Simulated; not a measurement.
# NaMgI3 (built on the sites of a database entry of CsMgF3): following an unstable mode

Which phase does NaMgI3 (built on the sites of a database entry of CsMgF3) fall into along its unstable mode, and how much energy does it gain?

Main program and level: unnamed code; DFT r2SCAN, scalar-relativistic, plane waves, PAW.

The structure was built from a prototype and need not be the compound's stable phase.

### Step 1. The starting structure

The structure is cubic, space group Pm-3m (No. 221). Conventional cell: a = 5.788 Å, b = 5.788 Å, c = 5.788 Å, α = 90.00°, β = 90.00°, γ = 90.00°. Na has 12 I at 4.09 Å nearest. Nearest to Mg lie 6 I at 2.89 Å. I has 2 Mg at 2.89 Å nearest. Farther neighbours and most contacts between anions are not listed.

### Step 2. The dispersion

The cell comes from relaxations at this level that are not shown. Stability and thermal properties need the whole zone. Linear response on a 2×2×2 q mesh gives force constants as far as a supercell of that size would, and the tensors from the zone-centre run are typed in so that the long-range dipole term is interpolated apart.

File input.yaml:

```yaml
crystal:
  lattice:
    - [5.7884207145, 0.0, 0.0]
    - [0.0, 5.7884207145, 0.0]
    - [0.0, 0.0, 5.7884207145]
  atoms:
    - { symbol: Na, position: [0.0, 0.0, 0.0] }
    - { symbol: Mg, position: [0.5, 0.5, 0.5] }
    - { symbol: I, position: [0.0, 0.5, 0.5] }
    - { symbol: I, position: [0.5, 0.0, 0.5] }
    - { symbol: I, position: [0.5, 0.5, 0.0] }
kpoints:
  mp_grid: { grid: [4, 4, 4] }
hamiltonian:
  xc: r2scan
scf:
  occupations: { method: fixed }
output:
  eigenvalues: true
phonons:
  method: dfpt
  qmesh: [2, 2, 2]
  temperatures: { t_max: 1000, t_step: 50 }
  qpath:
    path:
      - [[0.0, 0.0, 0.0], [0.0, 0.5, 0.0], [0.5, 0.5, 0.0], [0.0, 0.0, 0.0], [0.5, 0.5, 0.5], [0.0, 0.5, 0.0]]
      - [[0.5, 0.5, 0.5], [0.5, 0.5, 0.0]]
    npoints: 10
  non_analytic_term:
    high_frequency_dielectric_tensor: [[3.5178, 0.0, 0.0], [0.0, 3.5178, 0.0], [0.0, 0.0, 3.5178]]
    born_effective_charges:
      - { species: Na, tensor: [[1.4138, 0.0, 0.0], [0.0, 1.4138, 0.0], [0.0, 0.0, 1.4138]] }
      - { species: Mg, tensor: [[2.6335, 0.0, 0.0], [0.0, 2.6335, 0.0], [0.0, 0.0, 2.6335]] }
      - { species: I, tensor: [[-2.3493, 0.0, 0.0], [0.0, -0.849, 0.0], [0.0, 0.0, -0.849]] }
      - { species: I, tensor: [[-0.849, 0.0, 0.0], [0.0, -2.3493, 0.0], [0.0, 0.0, -0.849]] }
      - { species: I, tensor: [[-0.849, 0.0, 0.0], [0.0, -0.849, 0.0], [0.0, 0.0, -2.3493]] }
    source: "zone-centre run at this cell"
```

Command:

```
> dft run input.yaml --threads 8 --pin off --max-ram 14336MiB --backend cpu --events-out ev --progress --plain --runs-dir out
```

Numbers of over 12 decimals in the logs are rounded to 6 here.

Output:

```text
Engine: dft, aarch64-unknown-linux-gnu
Pseudopotentials: kind: paw
Pseudopotential: Na, paw, valence charge 9, recommended cutoff 500 eV (meta_gga), Na.paw
Pseudopotential: Mg, paw, valence charge 10, recommended cutoff 500 eV (meta_gga), Mg.paw
Pseudopotential: I, paw, valence charge 17, recommended cutoff 500 eV (meta_gga), I.paw
Functional definition: r2SCAN
  parameter k0 = 0.174
  parameter k1 = 0.065
  parameter a1 = 4.9479
  exchange = r2scan_x(k0 = k0, k1 = k1, a1 = a1)
  correlation = r2scan_c
Crystal: 5 atoms, lattice volume = 193.946 Å³
Basis set: ecut = 500 eV, 4945 PW (Γ), exchange–correlation on 360×360×360 points (512 copies of the dense FFT grid, shifted against one another)
Bands: 42, of which v1, the nominal top of the filled ones, is band 35 counted from 1 (34 counted from 0)
Symmetry: 48 space group operations
k-points: 30 of 64 (irreducible under 2 space group operations, time reversal used)
Non-local potential: Na, projectors of the file, l = 0: 3, l = 1: 2, l = 2: 1
Non-local potential: Mg, projectors of the file, l = 0: 3, l = 1: 2, l = 2: 1
Non-local potential: I, projectors of the file, l = 0: 2, l = 1: 2, l = 2: 2, l = 3: 2
PAW form: soft (Blöchl's): semilocal exchange-correlation on the pseudo side does not see the compensation charge
PAW frozen core: Na, regenerated for the run's functional (the file was generated under x = pbe(κ = 0.804, μ = 0.219515), c = pbe(β = 0.066725))
PAW frozen core: Mg, regenerated for the run's functional (the file was generated under x = pbe(κ = 0.804, μ = 0.219515), c = pbe(β = 0.066725))
PAW frozen core: I, regenerated for the run's functional (the file was generated under x = pbe(κ = 0.804, μ = 0.219515), c = pbe(β = 0.066725))
PAW one-centre angular grid: Na, 302 points (default); XC on 339 of its mesh's 2595 points in the sphere
PAW one-centre angular grid: Mg, 302 points (default); XC on 224 Gauss nodes
PAW one-centre angular grid: I, 590 points (default); XC on 160 Gauss nodes
Initial density: superposition of atomic densities (neutral atoms: chi_scale 0, normalization atom), corrected by the library's trained network
Initial wavefunctions: pseudopotential atomic-orbital guess
Functional: x = r2scan, c = r2scan; τ floored in thin density (d = 2e-4 eV/Å³)
SCF iter   1: F=—  HF=-26004.620491 eV  |F-HF|=—  |Δ(HF+E_count)|=         —  Δρ=4.33e-3  dr2=2.25e-2  dr2_τ=2.33e-3  ethr=1.77e-3  ⟨swp⟩=5.9  Hψ=4279  notcnv=0  defer=136
preconditioner: auto → Resta (q_TF=auto, 2.302 Å⁻¹)  ε∞=2.7  [insulator: Δε(μ)=1.806 eV  Ē_g=10.062 eV  n_scr=32 (ndim 8)  ℏωp=13.1 eV  f_vac=0.213  ε∞_Penn≈2.7]
SCF iter   2: F=—  HF=-26004.651723 eV  |F-HF|=—  |Δ(HF+E_count)|=   3.12e-2  Δρ=1.66e-3  dr2=5.45e-3  dr2_τ=2.95e-4  ethr=3.21e-5  ⟨swp⟩=3.0  Hψ=2697  notcnv=0  defer=142
SCF iter   3: F=—  HF=-26004.651829 eV  |F-HF|=—  |Δ(HF+E_count)|=   1.06e-4  Δρ=4.74e-4  dr2=6.96e-4  dr2_τ=1.45e-5  ethr=7.79e-6  ⟨swp⟩=3.0  Hψ=2688  notcnv=0  defer=144
SCF iter   4: F=—  HF=-26004.651857 eV  |F-HF|=—  |Δ(HF+E_count)|=   2.85e-5  Δρ=7.90e-5  dr2=8.65e-6  dr2_τ=1.43e-7  ethr=9.94e-7  ⟨swp⟩=2.4  Hψ=1626  notcnv=0  defer=142
SCF iter   5: F=—  HF=-26004.651856 eV  |F-HF|=—  |Δ(HF+E_count)|=   9.46e-7  Δρ=1.84e-5  dr2=6.18e-7  dr2_τ=3.44e-8  ethr=1.24e-8  ⟨swp⟩=2.7  Hψ=2285  notcnv=0  defer=138
SCF iter   6: F=—  HF=-26004.651831 eV  |F-HF|=—  |Δ(HF+E_count)|=   2.49e-5  Δρ=3.64e-6  dr2=3.74e-8  dr2_τ=1.89e-9  ethr=8.83e-10  ⟨swp⟩=2.0  Hψ=2253  notcnv=0  defer=137
SCF iter   7: F=—  HF=-26004.651831 eV  |F-HF|=—  |Δ(HF+E_count)|=   1.87e-8  Δρ=8.58e-7  dr2=3.63e-9  dr2_τ=8.09e-11  ethr=5.35e-11  ⟨swp⟩=2.0  Hψ=2099  notcnv=0  defer=137
SCF iter   8: F=—  HF=-26004.651831 eV  |F-HF|=—  |Δ(HF+E_count)|=   1.16e-9  Δρ=2.22e-7  dr2=9.12e-11  dr2_τ=2.32e-12  ethr=5.19e-12  ⟨swp⟩=2.0  Hψ=2216  notcnv=0  defer=137
SCF iter   9: F=-26004.651831 eV  HF=-26004.651831 eV  |F-HF|=1.46e-11  |Δ(HF+E_count)|=  2.91e-11  Δρ=6.21e-8  dr2=9.78e-12  dr2_τ=1.37e-13  ethr=1.00e-12  ⟨swp⟩=17.4  Hψ=8591  notcnv=0
SCF 1 converged in 9 iterations: F = -26004.651831 eV  dr2 = 9.78e-12
  greatest PAW one-centre occupation: 1.000 electrons in one spin orbital (limit 2), on the Na atom at site 0 (counted from 0), in its partial waves of l = 0
DFPT response loops at Γ: preconditioner auto → none (the input reference at scf.mixing.eps_inf says where Resta's filter doesn't serve); β = 0.50; Broyden in place of MSR1
NSCF: frozen V_eff on 10 k-points
NSCF: frozen V_eff on 54 k-points
DFPT response loops at q = (0, 0, -0.5) (fractional): mixed as the last ones told, above
NSCF: frozen V_eff on 54 k-points
DFPT response loops at q = (0, -0.5, -0.5) (fractional): mixed as the last ones told, above
NSCF: frozen V_eff on 54 k-points
DFPT response loops at q = (-0.5, -0.5, -0.5) (fractional): mixed as the last ones told, above
SCF converged after 9 iterations
Free energy (F): -26004.651831 eV
Harris-Foulkes:  -26004.651831 eV  (|F-HF|=1.46e-11)
Internal energy: -26004.651831 eV  (E = F + TS)
E sigma→0 (E₀):  -26004.651831 eV
Fermi energy:    3.358528 eV
--- Per-component energies (eV) ---
  E_band       = -1887.158243
  E_kinetic    = 762.277737
  E_local      = -9829.873352  (includes V_loc(G=0)·N_el)
  E_nonlocal   = -59.042954
  E_hartree    = 4552.664262
  E_xc         = -426.300009
  E_vxc        = -513.733887  (∫ρ·V_xc dr)
  E_paw        = -15083.239369  (= ΣΔE_a)
  E_vpaw       = -1384.750795  (= ΣTr[D̂ρ^β])
  E_aug_tail   = -0.000092  (compensation charges beyond the density's cutoff)
  E_vtau       = 32.636864  (kinetic-family band-sum trace: ∫τ·v_τ [+ j·A + Jᵃ·Aᵃ] dr)
  E_ewald      = -5921.304738
  E_core_change = 0.166684  (= ΣΔE_core)
  E_smearing   = -0.000000  (= −TS)
  E_closure    = 0.000000  (closes the sum)
  Σ components = -26004.651831   (vs F -26004.651831, Δ=0.00e0)
--- Band table (eV; the first three rows and the last of 30) ---
  k-point 0: bands = [... 31 lower, 2.4704, 2.7895, 2.7895, 2.7895, 5.1810, 6.4972, 9.2830, 9.2830, ... 3 higher]
  k-point 1: bands = [... 31 lower, 2.2680, 2.3526, 2.6984, 2.6984, 5.9637, 7.2605, 9.2427, 9.4577, ... 3 higher]
  k-point 2: bands = [... 31 lower, 1.9767, 2.2429, 2.6801, 2.6801, 7.3337, 7.8168, 8.5482, 9.6993, ... 3 higher]
  k-point 29: bands = [... 31 lower, 2.2746, 3.3585, 3.3585, 3.3585, 6.5699, 8.4683, 8.4683, 8.4683, ... 3 higher]
--- Phonons (Γ-DFPT): 4 representative perturbations + reference, on 30 of 64 k-points (Σ response iterations 29) ---
  k mesh reduced under 2 symmetry operations, with k and −k counted as one. Each operation leaves every solved perturbation unchanged. A smaller set is not considered because the functional reads the kinetic-energy density
  ASR residual: 8.390e-5 → 0.000e0 eV/Å²; symmetrization residual: 7.705e-6 eV/Å²
  ASR residual per site (eV/Å²): 7.00e-5 8.39e-5 4.68e-5 4.68e-5 4.68e-5
  Γ frequencies (cm⁻¹): -76.25 -76.25 -76.25 0.00 0.00 0.00 17.48 17.48 17.48 61.46 61.46 61.46 162.66 162.66 162.66
--- Phonons (arbitrary-q DFPT): 4 irreducible q on the 2×2×2 mesh ---
  q = [0.0000, 0.0000, 0.0000] (star 1, of the zone-centre solve; hermiticity 3.35e-6, symmetrization 6.32e-8): -76.25 -76.25 -76.25 -0.00 0.00 0.00 17.48 17.48 17.48 61.46 61.46 61.46 162.66 162.66 162.66
  q = [0.0000, 0.0000, -0.5000] (star 3, 9 solved perturbations in 216 linear systems a pass and spin channel, the states on 27 of 64 k-point pairs; hermiticity 7.52e-6, symmetrization 2.19e-11): -71.49 -71.49 9.21 9.21 20.59 37.17 37.68 37.68 44.12 65.73 65.73 121.25 162.37 162.37 209.34
  q = [0.0000, -0.5000, -0.5000] (star 3, 9 solved perturbations in 216 linear systems a pass and spin channel, the states on 27 of 64 k-point pairs; hermiticity 9.70e-6, symmetrization 3.30e-12): -66.60 -66.60 -64.75 -48.10 32.07 32.07 45.20 45.20 61.78 72.72 73.24 128.40 162.26 218.45 218.45
  q = [-0.5000, -0.5000, -0.5000] (star 1, 4 solved perturbations in 81 linear systems a pass and spin channel, the states on 27 of 64 k-point pairs; hermiticity 2.93e-6, symmetrization 3.64e-11): -73.76 -73.76 -73.76 -48.11 -48.11 -48.11 64.94 64.94 64.94 71.36 71.36 138.60 225.23 225.23 225.23
  sum rule: each row above includes the acoustic sum rule's correction from the zone centre's row sums; it moved no ω² by more than (0.97 cm⁻¹)²
  mesh force constants: q→R imaginary residual 3.55e-18; ASR residual 8.390e-5 → 0.000e0 eV/Å²; symmetrization residual 1.776e-15 eV/Å²
  interpolated dispersion: 63 rows × 15 modes
  density of states and harmonic sums: on the 12×12×12 q-mesh, interpolated from the force constants of a 2×2×2 supercell (with the dipole–dipole term of supplied tensors)
  largest difference from the sums on the solved wave vectors: F 3.17e-1 eV, S 3.98e-4 and C_V 8.94e-5 eV/K
  zero-point energy: 0.062814 eV/cell   skipped modes (ω ≤ 0): 388, of them read as no rigid motion or as one in doubt: 385 (4.693e0 modes/cell left out, lowest -76.25 cm⁻¹)   left out of the sums: 3.13e-1 of the cell's modes: C_V's classical limit lies that fraction below 3 k_B per atom; for a crystal, a wire or a layer, F and S can be off by more, and a phonons.interpolated_qmesh denser along its periods is the remedy for the sampling
```

It took 7.7 min on 8 threads of Arm Neoverse V2, shared host; peak memory 13 GiB; 59 min of CPU time.

This step gave:

* gap on the k-mesh: 1.822 eV
* volume per atom: 38.79 Å³
* sum-rule residual before enforcement: 8.39e-5 eV/Å²
* lowest frequency on the path: -76.25 cm⁻¹
* point group: m-3m
* highest frequency on the path or at a solved wavevector: 227.7 cm⁻¹
* highest optical mode at the zone centre (no LO-TO term): 162.7 cm⁻¹
* lowest optical zone-centre mode: -76.25 cm⁻¹
* lowest mode on the q mesh (acoustic modes at Γ apart): -76.25 cm⁻¹

Frequencies (cm⁻¹) solved at each irreducible wavevector; negative means imaginary. Frequencies by wavevector, by row:

```
q in reciprocal lattice units  star  mode 1  mode 2  mode 3  mode 4  mode 13  mode 14  mode 15
                        0 0 0     1   -76.2   -76.2   -76.2       0    162.7    162.7    162.7
                     0 0 -0.5     3   -71.5   -71.5     9.2     9.2    162.4    162.4    209.3
                  0 -0.5 -0.5     3   -66.6   -66.6   -64.8   -48.1    162.3    218.4    218.4
               -0.5 -0.5 -0.5     1   -73.8   -73.8   -73.8   -48.1    225.2    225.2    225.2
```

Interpolated from a 2×2×2 q mesh, with the LO-TO term (at Γ the limit along the path; where Γ stands inside the path, tables give the limit on arrival). The phonon branches at the labelled points (cm⁻¹):

```csv
point,branch 1,branch 2,branch 3,branch 4,branch 12,branch 13,branch 14,branch 15
Γ,-76,-76,-44,0,73,163,163,228
halfway,-74,-74,-2,12,93,162,162,220
X,-72,-72,9,9,121,162,162,209
halfway,-70,-68,-48,-34,117,162,194,213
M,-67,-67,-65,-48,128,162,218,218
halfway,-71,-69,-47,-26,102,162,177,218
Γ,-76,-76,-44,0,73,163,163,228
halfway,-69,-69,-55,-29,110,182,182,216
R,-74,-74,-74,-48,139,225,225,225
halfway,-70,-68,-59,-37,122,187,200,217
X,-72,-72,9,9,121,162,162,209
jump to R,-74,-74,-74,-48,139,225,225,225
halfway,-70,-70,-69,-48,131,195,222,222
M,-67,-67,-65,-48,128,162,218,218
```

Symmetry leaves 4 wavevectors to solve. The lowest mode among them, the acoustic zeros apart, lies at Γ and is imaginary, 76.2i cm⁻¹, so the energy falls along it.

### Step 3. The mode frozen in, largest atomic shift 0 Å

The mode followed lies at q = (-0.5, -0.5, -0.5) with frequency 73.8i cm⁻¹ and is 3-fold degenerate, one of the unstable modes though not the softest. At small amplitude the distorted cell has space group no. 139 by a symmetry search on the positions. The undistorted cell that holds it gives the zero of energy on the same k mesh.

System of this step: NaMgI3 (built on the sites of a database entry of CsMgF3). It takes space group Pm-3m (No. 221, cubic). Conventional cell: a = 5.788 Å, b = 5.788 Å, c = 5.788 Å, α = 90.00°, β = 90.00°, γ = 90.00°. Nearest to Na lie 12 I at 4.09 Å. Nearest to Mg lie 6 I at 2.89 Å. Nearest to I lie 2 Mg at 2.89 Å. Farther neighbours and most contacts between anions are not listed.

File input.yaml:

```yaml
crystal:
  lattice:
    - [5.7884207145, 5.7884207145, 0.0]
    - [5.7884207145, 0.0, 5.7884207145]
    - [5.7884207145, 0.0, -5.7884207145]
  atoms:
    - { symbol: Na, position: [0.0, 0.0, 0.0] }
    - { symbol: Na, position: [0.0, 0.5, 0.5] }
    - { symbol: Mg, position: [0.5, 0.25, 0.75] }
    - { symbol: Mg, position: [0.5, 0.75, 0.25] }
    - { symbol: I, position: [0.5, 0.0, 0.5] }
    - { symbol: I, position: [0.5, 0.5, 0.0] }
    - { symbol: I, position: [0.0, 0.5, 0.0] }
    - { symbol: I, position: [0.0, 0.0, 0.5] }
    - { symbol: I, position: [0.5, 0.0, 0.0] }
    - { symbol: I, position: [0.5, 0.5, 0.5] }
kpoints:
  mp_grid: { grid: [4, 4, 4] }
hamiltonian:
  xc: r2scan
scf:
  occupations: { method: gaussian, width: 0.02 }
output:
  forces: true
  stress: true
  eigenvalues: true
```

Output:

```text
[...]
Crystal: 10 atoms, lattice volume = 387.891 Å³
Basis set: ecut = 500 eV, 9841 PW (Γ), exchange–correlation on 240×240×240 points (64 copies of the dense FFT grid, shifted against one another)
Bands: 84, of which v1, the nominal top of the filled ones, is band 70 counted from 1 (69 counted from 0)
Symmetry: 96 space group operations
[...]
k-points: 8 of 64
[...]
k-point 0: bands = [... 66 lower, 2.7895, 3.3585, 3.3585, 3.3585, 5.1811, 6.4971, 6.5699, 8.4683, ... 7 higher]
  k-point 1: bands = [... 66 lower, 2.7856, 3.1445, 3.1445, 3.2059, 5.7582, 6.9300, 7.0597, 8.1112, ... 7 higher]
  k-point 2: bands = [... 66 lower, 2.9055, 2.9055, 2.9055, 2.9055, 6.9042, 6.9042, 7.7500, 7.7500, ... 7 higher]
  k-point 7: bands = [... 66 lower, 2.4816, 2.4816, 2.9322, 2.9322, 7.7783, 7.7783, 7.9244, 7.9244, ... 7 higher]
[key lines of the parts left out:]
SCF converged after 6 iterations
Free energy (F): -52009.303735 eV
Fermi energy:    4.269923 eV
P = ⅓ Tr σ = 0.0014 GPa (0.014 kbar)
```

Wall time 4.5 s (8 threads); peak memory 2.3 GiB; 33 s of CPU time.

Numbers from this step:

- pressure: 0.001370 GPa
- gap on the k-mesh: 1.823 eV
- energy from the undistorted cell: 0 meV/atom

At this level the gap is 1.82 eV on the k-mesh of the self-consistent run, which can miss the band edges.

### Step 4. The mode frozen in, largest atomic shift 0.6 Å

The atoms are moved along the unstable eigenvector, the largest shift by 0.6 Å, with the cell fixed.

File input.yaml:

```yaml
crystal:
  lattice:
    - [5.7884207145, 5.7884207145, 0.0]
    - [5.7884207145, 0.0, 5.7884207145]
    - [5.7884207145, 0.0, -5.7884207145]
  atoms:
    - { symbol: Na, position: [-0.1036552161, 0.051827608, 0.051827608] }
    - { symbol: Na, position: [0.1036552161, 0.448172392, 0.448172392] }
    - { symbol: Mg, position: [0.5, 0.25, 0.75] }
    - { symbol: Mg, position: [0.5, 0.75, 0.25] }
    - { symbol: I, position: [0.5, 0.0038274414, 0.4961725586] }
    - { symbol: I, position: [0.5, 0.4961725586, 0.0038274414] }
    - { symbol: I, position: [0.0, 0.5, 0.0] }
    - { symbol: I, position: [0.0, 0.0, 0.5] }
    - { symbol: I, position: [0.5, 0.0038274414, 0.0038274414] }
    - { symbol: I, position: [0.5, 0.4961725586, 0.4961725586] }
kpoints:
  mp_grid: { grid: [4, 4, 4] }
hamiltonian:
  xc: r2scan
scf:
  occupations: { method: gaussian, width: 0.02 }
output:
  forces: true
  stress: true
  eigenvalues: true
```

Output:

```text
[...]
Crystal: 10 atoms, lattice volume = 387.891 Å³
Basis set: ecut = 500 eV, 9841 PW (Γ), exchange–correlation on 240×240×240 points (64 copies of the dense FFT grid, shifted against one another)
Bands: 84, of which v1, the nominal top of the filled ones, is band 70 counted from 1 (69 counted from 0)
Symmetry: 16 space group operations
[...]
k-points: 13 of 64
[...]
k-point 0: bands = [... 66 lower, 2.7530, 3.2438, 3.3323, 3.3323, 5.1520, 6.5923, 6.7005, 8.4168, ... 7 higher]
  k-point 1: bands = [... 66 lower, 2.7554, 3.0458, 3.1207, 3.1675, 5.7415, 7.0498, 7.1361, 8.0607, ... 7 higher]
  k-point 2: bands = [... 66 lower, 2.8594, 2.8695, 2.8789, 2.8859, 6.8389, 6.9537, 7.8085, 7.8194, ... 7 higher]
  k-point 12: bands = [... 66 lower, 2.1885, 2.5647, 2.5647, 3.2300, 7.2942, 7.9068, 8.0899, 8.4903, ... 7 higher]
[key lines of the parts left out:]
SCF converged after 6 iterations
Free energy (F): -52009.452172 eV
Fermi energy:    4.242264 eV
P = ⅓ Tr σ = 0.1270 GPa (1.270 kbar)
```

Run time: 7.2 s. Hardware: 8 threads; peak memory 2.6 GiB.

Numbers from this step:

* pressure: 0.1270 GPa
* gap on the k-mesh: 1.820 eV
* energy from the undistorted cell: -14.84 meV/atom

The energy, extrapolated to zero smearing, is -14.84 meV/atom against the undistorted cell.

The run ends at a pressure of 0.13 GPa, with forces up to 0.19 eV/Å.

### Step 5. Energy along the mode, all amplitudes (two of the runs are shown above)

An imaginary frequency means negative curvature, so the energy should fall and then rise again as anharmonic terms take over.

This step gave:

```
depth at the lowest point sampled  : 14.84 meV/atom
largest atomic shift at that point : 0.6 Å
```

Energy from the parent against largest atomic shift:

| largest atomic shift (Å) | energy from the parent (meV/atom) |
| --- | --- |
| 0.000 | 0 |
| 0.040 | -0.078 |
| 0.080 | -0.311 |
| 0.140 | -0.948 |
| 0.220 | -2.31 |
| 0.320 | -4.77 |
| 0.450 | -9.01 |
| 0.600 | -14.8 |

Displacement at unit largest shift by atom:

| atom | x (Å) | y (Å) | z (Å) | size |
| --- | --- | --- | --- | --- |
| Na1 | 0.00 | -1.00 | 0.00 | 1.00 |
| Na2 | 0.00 | 1.00 | 0.00 | 1.00 |
| Mg3 | 0.00 | 0.00 | 0.00 | 0.00 |
| Mg4 | 0.00 | 0.00 | 0.00 | 0.00 |
| I5 | 0.00 | 0.00 | 0.07 | 0.07 |
| I6 | 0.00 | 0.00 | -0.07 | 0.07 |
| I7 | 0.00 | 0.00 | 0.00 | 0.00 |
| I8 | 0.00 | 0.00 | 0.00 | 0.00 |
| I9 | 0.07 | 0.00 | 0.00 | 0.07 |
| I10 | -0.07 | 0.00 | 0.00 | 0.07 |

The lowest of the steps tried is the last one, at 0.6 Å, 14.8 meV/atom below the parent; the bottom of the well need not coincide with a step.

[end of part 1 of 2]

[Logs are printed without paths, hosts, clocks, repeated set-up lines and the standing remarks that a program may print on its own settings, such as how far it seeks lower states.]

[Hosts, paths, dates, database ids (printed as entryN), source tags and the programs' standing remarks are cut or masked in the printed files.]
